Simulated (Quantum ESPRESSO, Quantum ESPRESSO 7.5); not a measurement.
**bismuthene, 1 layer: a series in biaxial strain**

What law, if any, do the results for bismuthene, 1 layer follow against biaxial strain?

Program: Quantum ESPRESSO 7.5. Level of theory: plane-wave DFT, PBE, GBRV ultrasoft pseudopotentials. Results are calculated unless marked as measured.

## Step 1: The structure

The cell holds 2 atoms: 2 Bi. Cell: a = 4.340 Å, b = 4.340 Å, c = 16.740 Å, α = 90.0°, β = 90.0°, γ = 120.0°. It derives from Bi. Vacuum lies along c.

Set-up: Cell and atoms are first relaxed; each strained cell is then held and the atoms relax in it. A periodic run with 15 Å of vacuum in the starting cell gives the vacuum levels, and bands follow along a path.

Members -2, -1, 0, 1 and 2 took the same steps and show in the table alone.

## Step 2: Variable-cell relaxation of the reference

What the set-up leaves free in this member is relaxed.

The input, ref.relax.in:

```
&control
  prefix = 'ref.relax'
  outdir = './out'
  pseudo_dir = './pseudo'
  nstep = 80
  forc_conv_thr = 0.0004
  calculation = 'vc-relax'
  etot_conv_thr = 1e-06
/
&system
  ibrav = 0
  nat = 2
  ntyp = 1
  ecutwfc = 50
  ecutrho = 250
  occupations = 'smearing'
  smearing = 'fd'
  degauss = 0.004
/
&electrons
  conv_thr = 1e-09
  mixing_beta = 0.4
  electron_maxstep = 120
  mixing_mode = 'plain'
/
&ions
/
&cell
  cell_dofree = '2Dxy'
  press_conv_thr = 0.3
/
ATOMIC_SPECIES
  Bi  208.9804  bi_pbe_v1.uspp.F.UPF
CELL_PARAMETERS angstrom
  4.34000000000000 0.00000000000000 0.00000000000000
  -2.17000000000000 3.75855025242446 0.00000000000000
  0.00000000000000 0.00000000000000 16.74000000000000
ATOMIC_POSITIONS crystal
  Bi  0.666666666700 0.333333333300 0.448028673835
  Bi  0.333333333300 0.666666666700 0.551971326165
K_POINTS automatic
  12 12 1 0 0 0
```

The run is started by

```
$ OMP_NUM_THREADS=1 mpirun -n 4 pw.x -nk 4 -in ref.relax.in > ref.relax.out
```

The program printed:

```text
Program PWSCF v.7.5 starts
[citation notice left out]

     Parallel version (MPI & OpenMP), running on       4 processor cores
     Number of MPI processes:                 4
     Threads/MPI process:                     1

     MPI processes distributed on     1 nodes
[...]
Current dimensions of program PWSCF are:
     Max number of different atomic species (ntypx) = 10
     Max number of k-points (npk) =  40000
     Max angular momentum in pseudopotentials (lmaxx) =  4
     Message from routine setup:
     using ibrav=0 with symmetry is DISCOURAGED, use correct ibrav instead

     K-points division:     npool     =       4
     Subspace diagonalization in iterative solution of the eigenvalue problem:
     a serial algorithm will be used

     G-vector sticks info
     --------------------
     sticks:   dense  smooth     PW     G-vecs:    dense   smooth      PW
     Sum        1159     925    265               123153    88139   13565

     Using Slab Decomposition

     bravais-lattice index     =            0
     lattice parameter (alat)  =       8.2014  a.u.
     unit-cell volume          =    1842.7319 (a.u.)^3
     number of atoms/cell      =            2
     number of atomic types    =            1
     number of electrons       =        30.00
     number of Kohn-Sham states=           19
     kinetic-energy cutoff     =      50.0000  Ry
     charge density cutoff     =     250.0000  Ry
     scf convergence threshold =      1.0E-09
     mixing beta               =       0.4000
     number of iterations used =            8  plain     mixing
     energy convergence thresh.=      1.0E-06
     force convergence thresh. =      4.0E-04
     press convergence thresh. =      3.0E-01
     Exchange-correlation= SLA  PW   PBE  PBE
                           (   1   4   3   4   0   0   0)
     nstep                     =           80

     celldm(1)=   8.201411  celldm(2)=   0.000000  celldm(3)=   0.000000
     celldm(4)=   0.000000  celldm(5)=   0.000000  celldm(6)=   0.000000

     crystal axes: (cart. coord. in units of alat)
               a(1) = (   1.000000   0.000000   0.000000 )
               a(2) = (  -0.500000   0.866025   0.000000 )
               a(3) = (   0.000000   0.000000   3.857143 )

     reciprocal axes: (cart. coord. in units 2 pi/alat)
               b(1) = (  1.000000  0.577350 -0.000000 )
               b(2) = (  0.000000  1.154701  0.000000 )
               b(3) = (  0.000000 -0.000000  0.259259 )

     PseudoPot. # 1 for Bi read from file:
     ./pseudo/bi_pbe_v1.uspp.F.UPF
     Pseudo is Ultrasoft + core correction, Zval = 15.0
     Generated by new atomic code, or converted to UPF format
     Using radial grid of  899 points,  6 beta functions with:
                l(1) =   0
                l(2) =   0
                l(3) =   1
                l(4) =   1
                l(5) =   2
                l(6) =   2
     Q(r) pseudized with  6 coefficients,  rinner =    1.000   1.000   1.000
                                                       1.000   1.000

     atomic species   valence    mass     pseudopotential
     Bi               15.00   208.98040     Bi( 1.00)

     12 Sym. Ops., with inversion, found

   Cartesian axes

     site n.     atom                  positions (alat units)
         1        Bi     tau(   1) = (   0.5000000   0.2886751   1.7281106  )
         2        Bi     tau(   2) = (  -0.0000000   0.5773503   2.1290323  )

     number of k points=    19  Fermi-Dirac smearing, width (Ry)=  0.0040
                       cart. coord. in units 2pi/alat
        k(    1) = (   0.0000000   0.0000000   0.0000000), wk =   0.0138889
        k(    2) = (   0.0000000   0.0962250   0.0000000), wk =   0.0833333
        k(    3) = (   0.0000000   0.1924501   0.0000000), wk =   0.0833333
        k(    4) = (   0.0000000   0.2886751   0.0000000), wk =   0.0833333
        k(    5) = (   0.0000000   0.3849002   0.0000000), wk =   0.0833333
        k(    6) = (   0.0000000   0.4811252   0.0000000), wk =   0.0833333
        k(    7) = (   0.0000000  -0.5773503   0.0000000), wk =   0.0416667
        k(    8) = (   0.0833333   0.1443376   0.0000000), wk =   0.0833333
        k(    9) = (   0.0833333   0.2405626   0.0000000), wk =   0.1666667
        k(   10) = (   0.0833333   0.3367877   0.0000000), wk =   0.1666667
[...]
k(   19) = (   0.3333333   0.5773503   0.0000000), wk =   0.0277778

     Dense  grid:   123153 G-vectors     FFT dimensions: (  45,  45, 160)

     Smooth grid:    88139 G-vectors     FFT dimensions: (  40,  40, 144)

     Estimated max dynamical RAM per process >     196.04 MB

     Estimated total dynamical RAM >     693.96 MB

     Check: negative core charge=   -0.000002

     Initial potential from superposition of free atoms

     starting charge      27.9999, renormalised to      30.0000

     negative rho (up, down):  8.810E-02 0.000E+00
     Starting wfcs are   18 randomized atomic wfcs +    1 random wfcs

     total cpu time spent up to now is        1.3 secs

     per-process dynamical memory:    87.7 Mb

     Self-consistent Calculation

     iteration #  1     ecut=    50.00 Ry     beta= 0.40
     Davidson diagonalization with overlap
     ethr =  1.00E-02,  avg # of iterations =  8.0

     negative rho (up, down):  8.229E-02 0.000E+00

     total cpu time spent up to now is        3.9 secs

     total energy              =    -370.40230424 Ry
     estimated scf accuracy    <       1.45982177 Ry

     iteration #  2     ecut=    50.00 Ry     beta= 0.40
[...]
negative rho (up, down):  8.301E-02 0.000E+00

[...]
total energy              =    -370.49781206 Ry
     estimated scf accuracy    <       0.13274594 Ry

     iteration #  3     ecut=    50.00 Ry     beta= 0.40
[...]
negative rho (up, down):  8.444E-02 0.000E+00

[...]
total energy              =    -370.53029046 Ry
     estimated scf accuracy    <       0.00566761 Ry

     iteration #  4     ecut=    50.00 Ry     beta= 0.40
[...]
negative rho (up, down):  8.571E-02 0.000E+00

[...]
total energy              =    -370.53166436 Ry
     estimated scf accuracy    <       0.00081617 Ry

     iteration #  5     ecut=    50.00 Ry     beta= 0.40
[...]
negative rho (up, down):  8.577E-02 0.000E+00

[...]
total energy              =    -370.53173304 Ry
     estimated scf accuracy    <       0.00009849 Ry

[...]
Davidson diagonalization with overlap
     ethr =  1.00E-06,  avg # of iterations =  3.0

     Threshold (ethr) on eigenvalues was too large:
     Diagonalizing with lowered threshold

     Davidson diagonalization with overlap
     ethr =  6.66E-09,  avg # of iterations =  4.0

     negative rho (up, down):  8.739E-02 0.000E+00

     total cpu time spent up to now is       65.0 secs

     total energy              =    -370.53179394 Ry
     estimated scf accuracy    <       0.00000078 Ry

[...]
iteration #  7     ecut=    50.00 Ry     beta= 0.40
[...]
negative rho (up, down):  8.737E-02 0.000E+00

[...]
End of self-consistent calculation

[...]
the Fermi energy is    -0.3013 ev

!    total energy              =    -370.53179398 Ry
     estimated scf accuracy    <          3.5E-11 Ry
     smearing contrib. (-TS)   =      -0.00000650 Ry
     internal energy E=F+TS    =    -370.53178749 Ry

     The total energy is F=E-TS. E is the sum of the following terms:
     one-electron contribution =    -757.22656476 Ry
     hartree contribution      =     385.64896935 Ry
     xc contribution           =    -129.17896701 Ry
     ewald contribution        =     130.22477493 Ry

     convergence has been achieved in   7 iterations

     negative rho (up, down):  8.737E-02 0.000E+00

     Forces acting on atoms (cartesian axes, Ry/au):

     atom    1 type  1   force =     0.00000000    0.00000000    0.00122244
     atom    2 type  1   force =    -0.00000000   -0.00000000   -0.00122244

     Total force =     0.001729     Total SCF correction =     0.000035

     Computing stress (Cartesian axis) and pressure

     negative rho (up, down):  8.737E-02 0.000E+00
          total   stress  (Ry/bohr**3)                   (kbar)     P=       -0.29
  -0.00000196  -0.00000000   0.00000000           -0.29       -0.00        0.00
  -0.00000000  -0.00000196   0.00000000           -0.00       -0.29        0.00
   0.00000000   0.00000000  -0.00000200            0.00        0.00       -0.29

     Energy error            =      1.7E-05 Ry
     Gradient error          =      1.2E-03 Ry/Bohr
     Cell gradient error     =      2.9E-01 kbar

     number of scf cycles    =   3
     number of bfgs steps    =   2

     enthalpy           old  =    -370.5317771989 Ry
     enthalpy           new  =    -370.5317939841 Ry

     CASE: enthalpy          _new < enthalpy          _old

     new trust radius        =       0.0041487959 bohr
     new conv_thr            =            3.1E-11 Ry

     new unit-cell volume =   1841.36349 a.u.^3 (   272.86192 Ang^3 )
     density =      2.54356 g/cm^3

CELL_PARAMETERS (angstrom)
   4.338388299  -0.000000000   0.000000000
  -2.169194150   3.757154479   0.000000000
   0.000000000   0.000000000  16.740000000

ATOMIC_POSITIONS (crystal)
Bi               0.6666666667        0.3333333333        0.4484122873
Bi               0.3333333333        0.6666666667        0.5515877127

[...]
NEW-OLD atomic charge density approx. for the potential
     New effective cutoffs (rho, wfc):  250.14   50.03

     Check: negative core charge=   -0.000002

     negative rho (up, down):  8.812E-02 0.000E+00

     total cpu time spent up to now is       79.6 secs

     per-process dynamical memory:    95.4 Mb

[...]
!    total energy              =    -370.53179894 Ry
[...]
Total force =     0.000247     Total SCF correction =     0.000026
[...]
number of bfgs steps    =   3
[...]
new trust radius        =       0.0004348205 bohr
[...]
!    total energy              =    -370.53179901 Ry
[...]
Total force =     0.000027     Total SCF correction =     0.000010
[...]
Self-consistent Calculation

     iteration #  1     ecut=    50.00 Ry     beta= 0.40
     Davidson diagonalization with overlap
     c_bands:  1 eigenvalues not converged
     c_bands:  2 eigenvalues not converged
     c_bands:  1 eigenvalues not converged
     c_bands:  1 eigenvalues not converged
     c_bands:  2 eigenvalues not converged
     ethr =  1.00E-06,  avg # of iterations = 20.0

     negative rho (up, down):  8.415E-02 0.000E+00

     total cpu time spent up to now is      122.2 secs

     total energy              =    -370.31883977 Ry
     estimated scf accuracy    <       1.63120464 Ry

[...]
iteration # 13     ecut=    50.00 Ry     beta= 0.40
[...]
negative rho (up, down):  8.802E-02 0.000E+00

[...]
End of self-consistent calculation

          k = 0.0000 0.0000 0.0000 ( 11009 PWs)   bands (ev):

   -23.2233 -23.2233 -23.0985 -23.0985 -23.0716 -22.9248 -22.9248 -22.9036
   -22.8112 -22.8112 -12.9511  -9.0477  -1.3809  -0.6119  -0.6119  -0.0525
     1.9474   2.9057   3.1879

          k = 0.0000 0.0963 0.0000 ( 10972 PWs)   bands (ev):

   -23.2224 -23.2177 -23.0981 -23.0949 -23.0694 -22.9272 -22.9254 -22.9048
   -22.8185 -22.8116 -12.8894  -9.0715  -1.3982  -1.3591  -0.7621   0.6202
     1.6625   2.0771   3.0152

          k = 0.0000 0.1925 0.0000 ( 10994 PWs)   bands (ev):

   -23.2198 -23.2015 -23.0981 -23.0844 -23.0620 -22.9343 -22.9280 -22.9077
   -22.8394 -22.8127 -12.7076  -9.1565  -2.3022  -1.3467  -1.1016   0.6538
     1.8303   2.3315   3.2532

          k = 0.0000 0.2888 0.0000 ( 10972 PWs)   bands (ev):

   -23.2163 -23.1758 -23.0993 -23.0682 -23.0484 -22.9458 -22.9352 -22.9111
   -22.8707 -22.8142 -12.4174  -9.3352  -3.0102  -1.4684  -1.4663   0.3495
     2.1710   2.5203   3.6111

          k = 0.0000 0.3850 0.0000 ( 11006 PWs)   bands (ev):

   -23.2128 -23.1437 -23.1003 -23.0480 -23.0302 -22.9614 -22.9478 -22.9230
   -22.8993 -22.8158 -12.0455  -9.6258  -3.4493  -1.7873  -1.7710   0.3743
     2.0693   2.5930   4.0496

          k = 0.0000 0.4813 0.0000 ( 11008 PWs)   bands (ev):

   -23.2102 -23.1163 -23.0947 -23.0256 -23.0097 -22.9804 -22.9645 -22.9569
   -22.9049 -22.8169 -11.6596  -9.9751  -3.6376  -2.1281  -1.9657   0.6092
     1.7645   2.5990   4.2497

[...]
the Fermi energy is    -0.3086 ev

!    total energy              =    -370.53180082 Ry
     estimated scf accuracy    <          7.2E-12 Ry
     smearing contrib. (-TS)   =      -0.00000640 Ry
     internal energy E=F+TS    =    -370.53179441 Ry

     The total energy is F=E-TS. E is the sum of the following terms:
     one-electron contribution =    -757.84515970 Ry
     hartree contribution      =     385.95693458 Ry
     xc contribution           =    -129.18084882 Ry
     ewald contribution        =     130.53727953 Ry

     convergence has been achieved in  13 iterations

     negative rho (up, down):  8.802E-02 0.000E+00

     Forces acting on atoms (cartesian axes, Ry/au):

     atom    1 type  1   force =     0.00000000    0.00000000   -0.00002810
     atom    2 type  1   force =     0.00000000    0.00000000    0.00002810

     Total force =     0.000040     Total SCF correction =     0.000018
     SCF correction compared to forces is large: reduce conv_thr to get better values

     Computing stress (Cartesian axis) and pressure

     negative rho (up, down):  8.802E-02 0.000E+00
          total   stress  (Ry/bohr**3)                   (kbar)     P=       -0.04
  -0.00000054  -0.00000000   0.00000000           -0.08       -0.00        0.00
   0.00000000  -0.00000054   0.00000000            0.00       -0.08        0.00
   0.00000000   0.00000000   0.00000032            0.00        0.00        0.05

[...]
=------------------------------------------------------------------------------=
   JOB DONE.
=------------------------------------------------------------------------------=
```

The job ended after 2.6 min (4 MPI ranks of Arm Neoverse V1, shared host; peak memory 0.82 GiB).

Relaxation path:

```
step  energy less that of the first step (eV)  largest force (eV/Å)  volume (Å³)
   1                                   0.0000                0.0978       273.06
   2                                  -0.0004                0.0644       273.00
   3                                  -0.0006                0.0314       272.94
   4                                  -0.0006                0.0045       272.86
   5                                  -0.0006                0.0005       272.86
   6                                  -0.0007                0.0007       272.86
```

```csv
cell as run,before,after,change
a (Å),4.340,4.338,-0.0 %
b (Å),4.340,4.338,-0.0 %
```

Final coordinates:

```cif
data_structure
_symmetry_space_group_name_H-M 'P 1'
_symmetry_Int_Tables_number 1
_cell_length_a 4.3384
_cell_length_b 4.3384
_cell_length_c 16.7400
_cell_angle_alpha 90.000
_cell_angle_beta 90.000
_cell_angle_gamma 120.000
_cell_volume 272.86
loop_
_atom_site_label
_atom_site_type_symbol
_atom_site_fract_x
_atom_site_fract_y
_atom_site_fract_z
_atom_site_occupancy
Bi1 Bi 0.66667 0.33333 0.44840 1
Bi2 Bi 0.33333 0.66667 0.55160 1
```

 The last row is no step: it is a fresh SCF in the final cell with a new plane-wave basis, -0 meV from the row before.

This step gave:

```
free energy  : -5041.3420 eV
Fermi energy : -0.3086 eV
```

[end of part 1 of 6]

[Logs are printed without paths, hosts, clocks, repeated set-up lines and the standing remarks that a program may print on its own settings, such as how far it seeks lower states.]

[Hosts, paths, dates, database ids (printed as entryN), source tags and the programs' standing remarks are cut or masked in the printed files.]

[Maps of the electrostatic potential energy from the unnamed code leave out the sawtooth potential of an applied field or a dipole correction, so their vacuum need not be flat; planar profiles and work functions include it.]
